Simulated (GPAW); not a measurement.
Consider zinc-blende (ZnTe)1-x(CdTe)x, x = 0.875.

```xyz
16
Lattice="0.0000 6.4339 6.4339 6.4339 0.0000 6.4339 6.4339 6.4339 0.0000" Properties=species:S:1:pos:R:3 pbc="T T T"
Zn    6.4298    6.4311    0.0014
Te    1.5396    1.5341    1.5471
Cd    3.2183    3.2174    0.0347
Te    4.8890    4.9020    1.5519
Cd    3.2186    0.0190    3.2267
Te    4.8929    1.5452    4.8978
Cd    6.4162    3.2210    3.2188
Te    8.0457    4.8205    4.8336
Cd    0.0227    3.2112    3.2247
Te    1.5420    4.8943    4.8963
Cd    3.2099    6.4312    3.2224
Te    4.8255    8.0443    4.8371
Cd    9.6427    9.6462    6.4242
Te    4.8186    4.8161    8.0537
Cd    6.4204    6.4149    6.4350
Te    8.0260    8.0358    8.0400
```

Absorber: atom 2, with 1 Zn at 2.67 Å and 3 Cd at 2.82 Å (distorted tetrahedral). Method: GPAW, PBE, excited-electron core hole (neutral cell), 16-atom cell with 9.1 Å between holes, 3×3×3 k points, dipole transitions, Gaussian full width 9.89 eV.

What does the Te K edge look like?

Main maxima up to 24 eV above the zero (height): 7.0 eV (1.11). A K edge sees empty p states on the absorber. 

The Te K spectrum (energy from the bottom of the conduction band, which holds the excited electron; intensity scaled to a mean of 1 over the first 20 eV):

```csv
E (eV),intensity
-2.0,0.34
-1.4,0.41
-0.8,0.48
-0.2,0.55
0.4,0.62
1.0,0.70
1.6,0.77
2.2,0.84
2.8,0.90
3.4,0.96
4.0,1.01
4.6,1.04
5.2,1.07
5.8,1.09
6.4,1.10
7.0,1.11
7.6,1.10
8.2,1.10
8.8,1.09
9.4,1.07
10.0,1.06
10.6,1.04
11.2,1.03
11.8,1.02
12.4,1.01
13.0,1.01
13.6,1.01
14.2,1.01
14.8,1.01
15.4,1.01
16.0,1.02
16.6,1.02
17.2,1.03
17.8,1.03
18.4,1.04
19.0,1.04
19.6,1.04
20.2,1.04
20.8,1.04
21.4,1.04
22.0,1.04
22.6,1.04
23.2,1.04
23.8,1.04
24.4,1.04
25.0,1.04
25.6,1.04
26.2,1.05
26.8,1.05
27.4,1.05
28.0,1.04
28.6,1.03
29.2,1.02
29.8,1.00
```

The script folds with a Gaussian, whereas the core hole's own line is a Lorentzian, so the onset is too steep and the first peak too high.

Run times and hardware (GPAW, PBE, ZnCd7Te8, 16 atoms, cutoff 400 eV), all on 4 MPI ranks of AMD EPYC 7R13 (Zen 3), shared host:

| run | k-mesh | spectrum's k-mesh | empty bands | core hole | wall time |
| --- | --- | --- | --- | --- | --- |
| SCF | 2×2×2 | – | – | – | 41 s |
| core-level spectrum | 3×3×3 | 3×3×3 | 271 | XCH | 4.6 min |

[Banner, clock and machine lines of the logs are left out without a mark of their own.]

[Logs are printed without paths, hosts, clocks, repeated set-up lines and the standing remarks that a program may print on its own settings, such as how far it seeks lower states.]

[Hosts, paths, dates, database ids (printed as entryN), source tags and the programs' standing remarks are cut or masked in the printed files.]

[Lists of maxima count a maximum above −3 eV only where it reaches 4 % of the highest in the window and stands out from its surroundings by 2 % of it (1.5 % where it reaches 55 %); shoulders and weaker maxima are passed over, and of the rest the first, up to two pre-edge ones and the few strongest are named.]
